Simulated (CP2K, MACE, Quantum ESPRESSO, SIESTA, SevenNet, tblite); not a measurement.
# How strongly do the parts of WSe2 on Mo(110) (68 atoms) bind? Programs compared

How much energy holds the two parts of WSe2 on Mo(110) (68 atoms) together at one geometry, and how far do cheaper bases, tight binding and learned potentials lie from plane waves?

Results are calculated, not measured.

## Step 1: Set-up

The cell holds 68 atoms (44 Mo, 8 W and 16 Se), with edges of 11.50, 6.64 and 27.41 Å. Recipe: 1 layer(s) of WSe2 at its own lattice constant on a slab of Mo(110) strained in the plane by up to 4.0 % to a common cell of 76 Å^2; gaps of 2.35 Å as starting values, 15 Å of vacuum, lowest layers held; not relaxed, displaced by a Gaussian of 0.01 Å. Lattice constants are starting values near those of PBE. Regions: Mo(110), 44 atoms; WSe2, 24 atoms.

## Step 2: The reference input

Quantum ESPRESSO 7.5: Kohn-Sham DFT, PBE+D3(BJ), SSSP efficiency 1.3.0 pseudopotentials, plane waves. Its input, pw.in, for the unchanged cell:

```
&control
  calculation = 'scf'
  pseudo_dir = './pseudo'
  outdir = './tmp'
  disk_io = 'none'
  tprnfor = .true.
/
&system
  ibrav = 0
  nat = 68
  ntyp = 3
  ecutwfc = 45
  ecutrho = 360
  nosym = .true.
  occupations = 'smearing'
  smearing = 'fd'
  degauss = 0.003675
  vdw_corr = 'dft-d3'
  dftd3_version = 4
  dftd3_threebody = .false.
/
&electrons
  conv_thr = 3.4e-07
  electron_maxstep = 100
  mixing_beta = 0.2
  mixing_mode = 'local-TF'
  diagonalization = 'david'
/
ATOMIC_SPECIES
Mo 95.950 Mo.upf
W 183.840 W.upf
Se 78.971 Se.upf
CELL_PARAMETERS angstrom
11.50082 0.00000 0.00000
0.00000 6.64000 0.00000
0.00000 0.00000 27.41337
ATOMIC_POSITIONS crystal
Mo 0.09232 0.63544 0.27340
Mo 0.22634 0.59221 0.35426
Mo 0.09243 0.63522 0.43673
Mo 0.22706 0.59311 0.51737
[... 62 atom lines left out ...]
Se 0.91737 0.75157 0.72626
Se 0.91738 0.74915 0.60456
K_POINTS gamma
```

```console
$ OMP_NUM_THREADS=1 mpirun -np 4 pw.x -in pw.in > output.txt
```

Run time: 11 min. Hardware: 4 MPI ranks of Arm Neoverse V2, shared host; peak memory 6.6 GiB; 42 min of CPU time.

It converged with an r.m.s. force component of 0.42 eV/Å.

## Step 3: Programs and settings

Every level solves the same cells as single points, and levels with atom-centred bases add cells with ghost atoms. CPU time is summed over a level's finished runs, on a host shared with the other runs, so it is rough; the force column is the median over cells of the r.m.s. difference of force components from the reference.

```
                       level                       basis or training data  k-points  runs finished  CPU time  peak memory (GiB)  force difference (meV/Å)
              QE, PBE+D3(BJ)      plane waves, SSSP efficiency, 45/360 Ry         Γ         3 of 3    70 min                6.6                 reference
CP2K double zeta, PBE+D3(BJ)         DZVP-UZH, GTH-PBE potentials, 600 Ry         Γ         5 of 5         -                  -                        40
       CP2K double zeta, LDA  DZVP-MOLOPT-SR, GTH-PADE potentials, 600 Ry         Γ         5 of 5         -                  -                       231
             tblite GFN1-xTB   tight binding with its own dispersion term         Γ         3 of 3         -                  -                       704
           MACE MPA-0 medium           trained on PBE(+U) plane-wave data         -         3 of 3         -                  -                       245
                  SevenNet 0           trained on PBE(+U) plane-wave data         -         3 of 3         -                  -                       223
```

The reference's own r.m.s. force component runs from 286 to 437 meV/Å over these cells.

## Step 4: Interaction energy

Whole cell less its two parts, each frozen at its place in the whole and solved in the same cell at the same level, so that each level's energy zero cancels. The face is 76.37 Å²; the nearest atoms of the two parts stand 2.41 Å apart. Counterpoise: each part solved again with the other's basis functions left in place, without its atoms.

| level | interaction (eV) | per area (meV/Å²) | with counterpoise (meV/Å²) | pairwise dispersion term (meV/Å²) | the rest (meV/Å²) | net force on the upper part, outwards (eV/Å) |
| --- | --- | --- | --- | --- | --- | --- |
| QE, PBE+D3(BJ) | -9.038 | -118.4 | - | -78.1 | -40.3 | 3.36 |
| CP2K double zeta, PBE+D3(BJ) | -8.564 | -112.1 | -104.3 | -77.6 | -34.6 | 4.79 |
| CP2K double zeta, LDA | -8.826 | -115.6 | -80.9 | - | - | 0.80 |
| tblite GFN1-xTB | 7.740 | 101.4 | - | - | - | 19.04 |
| MACE MPA-0 medium | -1.168 | -15.3 | - | - | - | 4.02 |
| SevenNet 0 | 0.417 | 5.5 | - | - | - | 6.56 |

The rest is the uncorrected interaction less the dispersion term. Worked for the reference: -108933.4292 eV for the whole, less -82091.9359 and -26832.4551 eV for the parts, leaves -9.0382 eV; over 76.37 Å² that is -118.4 meV/Å², or -1.90 J/m².

## Step 5: What came out

With plane waves (PBE+D3(BJ)) the parts bind by 118.4 meV/Å² at this geometry: the dispersion term gives -78.1 and the rest -40.3 meV/Å². The reference's net force on the upper part is 3.4 eV/Å away from the lower one, so its minimum lies at another spacing. CP2K double zeta, PBE+D3(BJ) gives -112.1 meV/Å²; counterpoise takes 7.8 off the binding and leaves -104.3, farther from the reference.

CP2K double zeta, PBE+D3(BJ) shares the reference's dispersion term within 1 meV/Å², so agreement with it tests only the rest. Other functionals: CP2K double zeta, LDA -115.6 (-80.9 with counterpoise) meV/Å². The counterpoise correction of CP2K double zeta, LDA is several times that at PBE+D3(BJ); the basis was made for PBE potentials, and so wide a pair of values leaves this functional's binding open. The learned potentials give -15.3 (MACE MPA-0 medium) and 5.5 (SevenNet 0) meV/Å². They carry no dispersion term, so the fair yardstick is the reference without it, -40.3 meV/Å². MACE MPA-0 medium and SevenNet 0 lie over 10 meV/Å² from it. tblite GFN1-xTB gives 101.4 meV/Å², the wrong sign.

Caveats: The parts are frozen, so their deformation isn't counted. Without counterpoise, atom-centred bases tend to overbind, since each part borrows the other's functions; counterpoise can overcorrect a small basis. The parts also feel their periodic images across the vacuum, and no dipole correction is made. No level relaxed the geometry, so these aren't equilibrium binding energies. The reference samples only Γ, in a cell whose shortest periodic width is 7 Å. Spin–orbit coupling is left out, which matters for the levels of the heavy elements. The reference isn't exact: its cutoffs and mesh weren't converged further here. The learned potentials mimic data converged in k, so the sampling error of the reference's coarse mesh counts against them here, while programs on the same mesh share it. CP2K warns in some runs that its smearing reaches the highest orbitals computed, so too few empty orbitals were added. The reference has no spin polarisation, so local moments can't form. Where levels are smeared, the DFT runs use Fermi–Dirac occupations at 580 K (0.05 eV), and energies are free energies.

[Logs are printed without paths, hosts, clocks, repeated set-up lines and the standing remarks that a program may print on its own settings, such as how far it seeks lower states.]

[Hosts, paths, dates, database ids (printed as entryN), source tags and the programs' standing remarks are cut or masked in the printed files.]
